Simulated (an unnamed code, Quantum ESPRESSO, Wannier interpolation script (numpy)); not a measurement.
# Berry curvature and Hall response of 1 ML Fe on W(110), 1 substrate layers

Wanted: a Wannier model of 1 ML Fe on W(110), 1 substrate layers with spin–orbit coupling, checked against the run, and its Hall response.

Calculated with the unnamed code; PBE, plane waves, spinors with spin–orbit coupling; Wannier interpolation.

This is a report of a sequence of runs, with most program output left out.

### Step 1. The structure

The cell holds 2 atoms: 1 W and 1 Fe. Cell: a = 2.741 Å, b = 2.741 Å, c = 16.101 Å, α = 90.0°, β = 90.0°, γ = 109.5°. pseudomorphic film on a typed substrate lattice, hard-sphere layer spacings, unrelaxed, 14 A of vacuum. Vacuum lies along c.

 

### Step 2. SCF on spinors

Without spin–orbit coupling the anomalous Hall conductivity of a collinear magnet vanishes, so the run uses two-component states. It also sets the energy scale for the windows of the Wannier step. With the coupling on, the direction of the moments lowers the symmetry and decides which components may be finite. A path through the zone is solved too, as a test for the model.

Starting order: parallel moments, majority spin along (0.00, 0.00, 1.00).

File input.yaml:

```yaml
crystal:
  lattice:
    - [1.582345, -2.237774, 0.0]
    - [1.582345, 2.237774, 0.0]
    - [0.0, 0.0, 16.101174]
  atoms:
    - { symbol: W, position: [0.0, 0.0, 0.434751] }
    - { symbol: Fe, position: [0.5, 0.5, 0.565249], spin: 2.8, spin_axis: [0.0, 0.0, 1.0] }
kpoints:
  mp_grid: { grid: [8, 8, 1] }
  band_path:
    path:
      - [0.0, 0.0, 0.0]
      - [0.5, -0.5, 0.0]
      - [0.6250000269, -0.3749999731, 0.0]
      - [0.3749999731, 0.3749999731, 0.0]
      - [0.0, 0.0, 0.0]
      - [0.5, 0.0, 0.0]
    npoints: 15
scf:
  occupations: { method: fermi_dirac, width: 0.05 }
  n_extra_bands: 24
  max_iter: 120
hamiltonian:
  xc: pbe
  pseudopotentials: { kind: nc_fr }
magnetization:
  noncollinear: true
  spin_orbit: true
basis:
  ecutwfc: 980.0
output:
  write_bands: true
  eigenvalues: true
checkpoint:
  write: ck
```

Launch:

```console
$ dft run input.yaml --threads 2 --pin off --max-ram 6144MiB --backend cpu --events-out ev --progress --plain --runs-dir out
```

The job ended after 3.6 min (2 threads of Arm Neoverse V1, shared host; peak memory 1.7 GiB; 7.1 min of CPU time).

Numbers from this step:

```yaml
fermi_energy: 1.580 eV
magnetization: 2.601 μB
```

Spin moment about the atom, smooth weight 0.5 Å wide by atom:

```
atom  x (μB)  y (μB)  z (μB)  size
  W1    0.00    0.00   -0.12  0.12
 Fe2    0.00    0.00    2.62  2.62
```

The run ends ferromagnetic, in the typed pattern.

The cutoff lies under the one recommended for these potentials, to save time; total energies need not be converged at it.

### Step 3. The Wannier set

Hall sums need up to millions of k-points, far too many to solve directly. Wannier functions carry the Hamiltonian from a coarse mesh to any point. States in the frozen window are kept exactly on the mesh, and the wide outer window gives the s and p orbitals states to project on.

Trial orbitals: W 6s, W 6p, W 5d, Fe 4s, Fe 4p and Fe 3d (36 spinor functions). The windows are counted from the Fermi energy of the run before: outer to 38.0 eV above it, frozen to 3.0 eV.

input.yaml, the sections that differ from step 2:

```yaml
kpoints:
  mp_grid: { grid: [8, 8, 1] }
checkpoint:
  read: ck
  post_process_only: true
output:
  wannier:
    kmesh: [5, 5, 1]
    projections:
      - { species: W, l: s, shell: 6 }
      - { species: W, l: p, shell: 6 }
      - { species: W, l: d, shell: 5 }
      - { species: Fe, l: s, shell: 4 }
      - { species: Fe, l: p, shell: 4 }
      - { species: Fe, l: d, shell: 3 }
    seedname: w
    disentanglement:
      window: [-5.81, 39.58]
      frozen_window: [-5.81, 4.58]
      conv_tol: 1.0e-07
      mix: 0.5
    minimise: true
    conv_tol: 1.0e-05
    max_iter: 1500
    write_tb: true
    ahc: { kmesh: [20, 20, 1], sigma_tolerance_s_per_cm: 10.0 }
# crystal, scf, hamiltonian, magnetization, basis: as in step 2
```

It took 12 min on 2 threads; peak memory 2.4 GiB.

This step gave:

```yaml
gauge_invariant_spread: 29.32 Å²
total_spread: 33.54 Å²
line_searches_of_the_spread: 90
subspace_iterations: 3233
mean_miss_of_frozen_states_between_mesh_points: 0.01463 eV
```

w.ahc.toml

```text
mesh = [20, 20, 1]
sigma_tolerance_s_per_cm = 10.0
# the errors of sigma are of its sum over the zone: they say nothing of the Wannier model that is summed
dis_n_iter = 3233
dis_converged = true
minimise_n_iter = 90
minimise_converged = true
minimise_end = "settled"
b_vectors_match_mmn = true
fermi_source = "both-meshes"

[[fermi]]
fermi_ev = 1.5879
sigma_source = "wannier-interpolation"
sigma_s_per_cm = [0.7917, 0.1785, -96.3936]

[fermi.scan]
fermi_ev = 1.5879
bz_sum = "stratified"
sigma_s_per_cm = [0.7917, 0.1785, -96.3936]
sigma_error_s_per_cm = [0.8618, 0.8055, 6.2662]
stratified_sigma_s_per_cm = [0.7917, 0.1785, -96.3936]
stratified_standard_error_s_per_cm = [0.8618, 0.8055, 6.2662]
near_crossing_error_s_per_cm = 8.6560
filled_states_min_max = [11, 16]
cells_refined = 22

[fermi.scan.terms_ang2]
omega_bar = [0.0000, -0.0001, 0.0078]
d_a = [-0.0037, -0.0007, 0.0165]
d_d = [0.0000, 0.0000, 0.4271]
```

The run warns that some states missed the solver's threshold; the test on the path below shows whether that reached the model.

### Step 4. Berry-phase sums

The Berry curvature peaks sharply where spin–orbit coupling splits states near the Fermi energy, so the sum is repeated on finer meshes, and a temperature smooths the occupation step.

A script picks the subspace from the projections, lowers the spread by a short descent, and takes spin and orbital operators from the orthonormalised projections. Pairs of states closer than 0.02 eV are damped in the spin and orbital sums (the key broadening serves the optics alone). Meshes are rounded to multiples of the Wannier mesh, and the results are averaged over the point group, which imposes its zeros and equalities. The tops of the windows are set anew from the energies on the Wannier mesh. The cell holds 16.1 Å along the normal, vacuum included. Logs give S/cm of that cell; tables and results give the sheet's conductance, and components with a current or field along the normal have no meaning. The axis is that of the majority spin, which the programs print as a positive magnetization.

File berry.in:

```
seed = w
model = projections
fermi_energy = 1.58005
temperature = 300
threads = 2
electrons = 14
moments = -0.000 0.000 -0.121  0.000 -0.000 2.622
meshes = 45 45 1  100 100 1  150 150 1
reduce_mesh = true
outer_window = -5.81 38.62
frozen_window = -5.81 4.58
subspace_iterations = 15
spread_steps = 150
start = atomic
broadening = 0.1
plane = -0.5 -0.5 -0.0  1 0 0  0 1 0
plane_points = 61
node_window = 0.2
node_mesh = 14
tight_binding_limit = true
bands_file = bands.tsv
path = 0 0 0  0.5 -0.5 0  0.62500003 -0.37499997 0  0.37499997 0.37499997 0  0 0 0  0.5 0 0
check_window = 1.5
```

Launch:

```console
$ python berry.py berry.in
```

The job ended after 31 s (2 threads; peak memory 0.48 GiB).

Counting electrons on the dense mesh moves the Fermi energy by +38 meV from the typed one; the mesh and smearing of the self-consistent run and the miss of the model all enter. All sums of the script use the moved value.

The model follows the run's bands within 1.5 eV of the Fermi energy to 16 meV r.m.s. and 81 meV at worst, inside the 50 and 400 meV that were set as limits.

Wannier model against the run's bands. Electronic bands along the path, in eV, zero at the Fermi level of the self-consistent run; # counts the bands kept:

```
          point    #10    #11    #12    #13    #14    #15   #16   #17
              Γ  -2.03  -1.77  -0.84  -0.75  -0.34  -0.15  0.07  0.64
0.47 of the way  -1.26  -0.86  -0.70  -0.42  -0.17  -0.01  0.20  0.60
              Y  -1.22  -1.08   0.23   0.98   1.10   1.42  1.81  1.84
0.47 of the way  -1.32  -0.98   0.21   0.63   0.84   1.27  1.50  1.71
             C0  -1.41  -0.67  -0.16   0.10   0.20   0.54  1.06  1.46
0.47 of the way  -1.19  -1.11  -0.51   0.03   0.29   1.12  1.31  1.50
             Σ0  -1.41  -0.67  -0.16   0.10   0.20   0.54  1.06  1.46
0.53 of the way  -1.80  -1.60  -1.38  -0.77  -0.60  -0.41  0.61  0.84
              Γ  -2.03  -1.77  -0.84  -0.75  -0.34  -0.15  0.07  0.64
0.47 of the way  -1.81  -1.44  -1.16  -0.65  -0.45  -0.42  0.56  0.75
              S  -1.19  -1.11  -0.55   0.04   0.31   1.13  1.36  1.49
```

The same for DFT:

```
point    #10    #11    #12    #13    #14    #15   #16   #17
    Γ  -2.03  -1.77  -0.84  -0.75  -0.34  -0.15  0.07  0.64
    Y  -1.21  -1.07   0.24   0.96   1.08   1.42  1.82  1.85
   C0  -1.41  -0.68  -0.16   0.09   0.21   0.54  1.05  1.46
   Σ0  -1.41  -0.68  -0.16   0.09   0.21   0.54  1.05  1.46
    Γ  -2.03  -1.77  -0.84  -0.75  -0.34  -0.15  0.07  0.64
    S  -1.19  -1.12  -0.58  -0.04   0.25   1.13  1.28  1.50
```

On the meshes from coarse to fine the Hall conductance at 300 K reads -0.198, -0.367 and -0.263 e²/h. The last step changes it by about 40 %, so the sum is not converged.

On the meshes from coarse to fine the spin Hall component z:xy at 300 K reads -0.910, -0.903 and -0.904 (hbar/e) e²/h. The last step changes it by under 1 %, so at the Fermi energy the sum has settled for this model.

T = 300 K, mesh [150, 150, 1]. The anomalous Hall conductivity, xy by shift of the Fermi energy, zero at the neutral filling:

```
shift of the Fermi energy (eV)  anomalous Hall conductivity, xy (e²/h)
                         -1.50                                   -0.27
                         -1.40                                  -0.082
                         -1.35                                  -0.018
                         -1.25                                   0.336
                         -1.20                                   0.605
                         -1.10                                   -0.43
                         -1.00                                   0.475
                         -0.95                                   0.765
                         -0.85                                  -0.022
                         -0.75                                  -0.321
                         -0.70                                  -0.183
                         -0.60                                   0.464
                         -0.55                                    0.59
                         -0.45                                   0.986
                         -0.35                                  -0.515
                         -0.30                                  -0.769
                         -0.20                                  -0.478
                         -0.10                                  -0.326
                         -0.05                                  -0.304
                          0.00                                  -0.263
                          0.05                                  -0.552
                          0.10                                   -1.38
                          0.20                                   -1.05
                          0.30                                   0.357
                          0.35                                   0.889
                          0.45                                    1.26
                          0.55                                    0.64
                          0.60                                   0.518
                          0.70                                   0.422
                          0.75                                   0.813
                          0.85                                   0.641
                          0.95                                   0.126
                          1.00                                  -0.007
                          1.10                                   0.396
                          1.20                                    0.42
                          1.25                                  -0.121
                          1.35                                  -0.649
                          1.40                                  -0.804
                          1.50                                  -0.199
```

T = 300 K, mesh [150, 150, 1]. Table of spin Hall conductivity, z:xy by shift of the Fermi energy, zero at the neutral filling:

```
shift of the Fermi energy (eV)  spin Hall conductivity, z:xy ((hbar/e) e²/h)
                         -1.50                                         0.467
                         -1.40                                         0.296
                         -1.35                                         0.116
                         -1.25                                        -0.145
                         -1.20                                        -0.239
                         -1.10                                        -0.651
                         -1.00                                         0.177
                         -0.95                                          0.38
                         -0.85                                        -0.695
                         -0.75                                         -1.15
                         -0.70                                         -1.32
                         -0.60                                         -1.52
                         -0.55                                         -1.48
                         -0.45                                         -1.22
                         -0.35                                         -1.56
                         -0.30                                         -1.54
                         -0.20                                         -1.40
                         -0.10                                         -1.23
                         -0.05                                         -1.09
                          0.00                                        -0.904
                          0.05                                        -0.443
                          0.10                                           0.2
                          0.20                                         0.349
                          0.30                                        -0.253
                          0.35                                        -0.539
                          0.45                                         -1.15
                          0.55                                         -1.14
                          0.60                                         -1.13
                          0.70                                         -1.21
                          0.75                                         -1.22
                          0.85                                        -0.519
                          0.95                                        -0.114
                          1.00                                        -0.038
                          1.10                                         0.586
                          1.20                                         0.552
                          1.25                                         0.537
                          1.35                                         0.741
                          1.40                                         0.859
                          1.50                                         0.567
```

Sign(Ω) log10(1 + |Ω|/Å²), Ω along z of the filled states over k along [1.0, 0.0, 0.0] and k along [0.0, 1.0, 0.0].

Ten even steps from '_' (-1.70) to '@' (1.53), each cell a mean:
```
++++++++++==++++++++####**--==++==++%%%%**++++======++++++++
++++++++******++++++++++++++++++++++****####++::..--==++++++
++++++##******++++++++++++++++++++++++##%%%%%%==::::--==++++
++++**++++++******++++++++++++++++******##**####++--::::--==
==++******++++**####**++++++++++++++++++++++**####**==..--==
++++++********++==++****++++++++++++++++++++++****##%%++++++
++++++++**##%%++____::==++====++++++++++++====++**##%%%%**++
**++++++++**##**::....::----========++++++++++++++**####**%%
##**++++++++++**++--::@@++--==========++++++++++++**==++**%%
==**++++++++++++++==::--++++++++========++++++++++++++++====
==++++++++++++++++==--==++++++++++========++++++++++++++====
==++++++++++++++++========++++++++==----====++++++++++++====
==++++++++++++++++++========++++====::::====++++++++++++++==
%%**++==**++++++++++++==========--==@@::--++**++++++++++**##
##**####****++++++++++++======----::::....::**##++++++++++**
++**%%%%##**++++==++++++++++++========::____++%%**++++++++++
++++++%%##****++++++++++++++++++++++****++==++******++++++++
==--..==**####**++++++++++++++++++++++**####**++++******++++
==--::::--++####**##****++++++++++++++++++******++++++##++++
++++==--::::==%%%%%%##++++++++++++++++++++++++**++**##++++++
++++++==--..::++####**++====++++++++++++++++++******++++++++
++++++++======**++**%%%%++--======++##**++++++++++++++++++++
```
Columns: k along [1.0, 0.0, 0.0] from -0.5 to 0.5; rows upwards: k along [0.0, 1.0, 0.0] from -0.5 to 0.5.

### Step 5. The same on the program's own minimised functions

The Hall conductivity doesn't hang on the choice of functions if both span the same states, so a second set is a check.

File berry.in:

```
seed = w
model = tb_file
fermi_energy = 1.58005
temperature = 300
threads = 2
electrons = 14
moments = -0.000 0.000 -0.121  0.000 -0.000 2.622
meshes = 45 45 1  100 100 1
all_quantities = false
reduce_mesh = true
bands_file = bands.tsv
path = 0 0 0  0.5 -0.5 0  0.62500003 -0.37499997 0  0.37499997 0.37499997 0  0 0 0  0.5 0 0
check_window = 1.5
```

Launch:

```console
$ python berry.py berry.in
```

Run time: 3.8 s. Hardware: 2 threads; peak memory 0.13 GiB; 6.7 s of CPU time.

This step gave:

| Item | Value |
| --- | --- |
| miss along the path near the Fermi energy, r.m.s. | 0.01195 eV |
| total spread | 33.54 Å² |

On the same mesh the Hall value goes from -0.367 to -0.295 e²/h, a change of 20 %, on a mesh that isn't converged, so noise and choice aren't told apart. The Nernst value goes from -0.17 to 0.68 nA/K.

### Step 6. Summary of results

* state: ferromagnetic
* anomalous Hall conductivity at 300 K, σ_xy: -0.263 e²/h
* anomalous Nernst conductivity at 300 K: 0.53 nA/K, in doubt
* spin Hall conductivity z:xy (spin:current,field) at 300 K: -0.904 (hbar/e) e²/h
* Wannier functions: 36, miss along the path 16 meV r.m.s. near the Fermi energy

What this shows: At 300 K the intrinsic Hall conductivity of the sheet is -0.263 e²/h (in doubt, see below). The spin Hall conductivity z:xy is -0.904 (hbar/e) e²/h. Within ±1.0 eV this spin Hall component is largest in size, about -1.6, with the Fermi energy shifted by -0.35 eV, and it changes sign in that range; away from zero shift the mesh wasn't checked. Two sets of Wannier functions give Hall values 20 % apart on the same mesh. In doubt: the Hall value (not converged in the mesh) and the Nernst value (not converged in the mesh). A shift of the Fermi energy by ±0.1 eV moves the largest component between -1.38 and -0.263 e²/h, so doping, disorder or another functional can change it much. The curvature is concentrated in small spots (up to 719 Å² on the map), which is why the sums need dense meshes. In the results only the spin Hall component with the spin along the moments is given; where spin–orbit splittings are small, it also hangs on the damping of close pairs (0.02 eV here). Only the intrinsic part is computed; wherever there are carriers, scattering adds side-jump and skew parts of either sign. The typed magnetic state was kept; it was not shown to be the lowest, and a real sample may order otherwise. The atoms were not relaxed.

[Logs and program files are shortened in this print: banners, set-up blocks, solver, clock and traceback lines can be left out without a mark of their own.]

[Logs are printed without paths, hosts, clocks, repeated set-up lines and the standing remarks that a program may print on its own settings, such as how far it seeks lower states.]

[Hosts, paths, dates, database ids (printed as entryN), source tags and the programs' standing remarks are cut or masked in the printed files.]

[Where a cell is said to come from a database of computed structures, the database is the Materials Project.]

[Lattice constants of own cells that a recipe calls measured were typed without a cited source.]

[This study's Quantum ESPRESSO runs used version 7.5.]
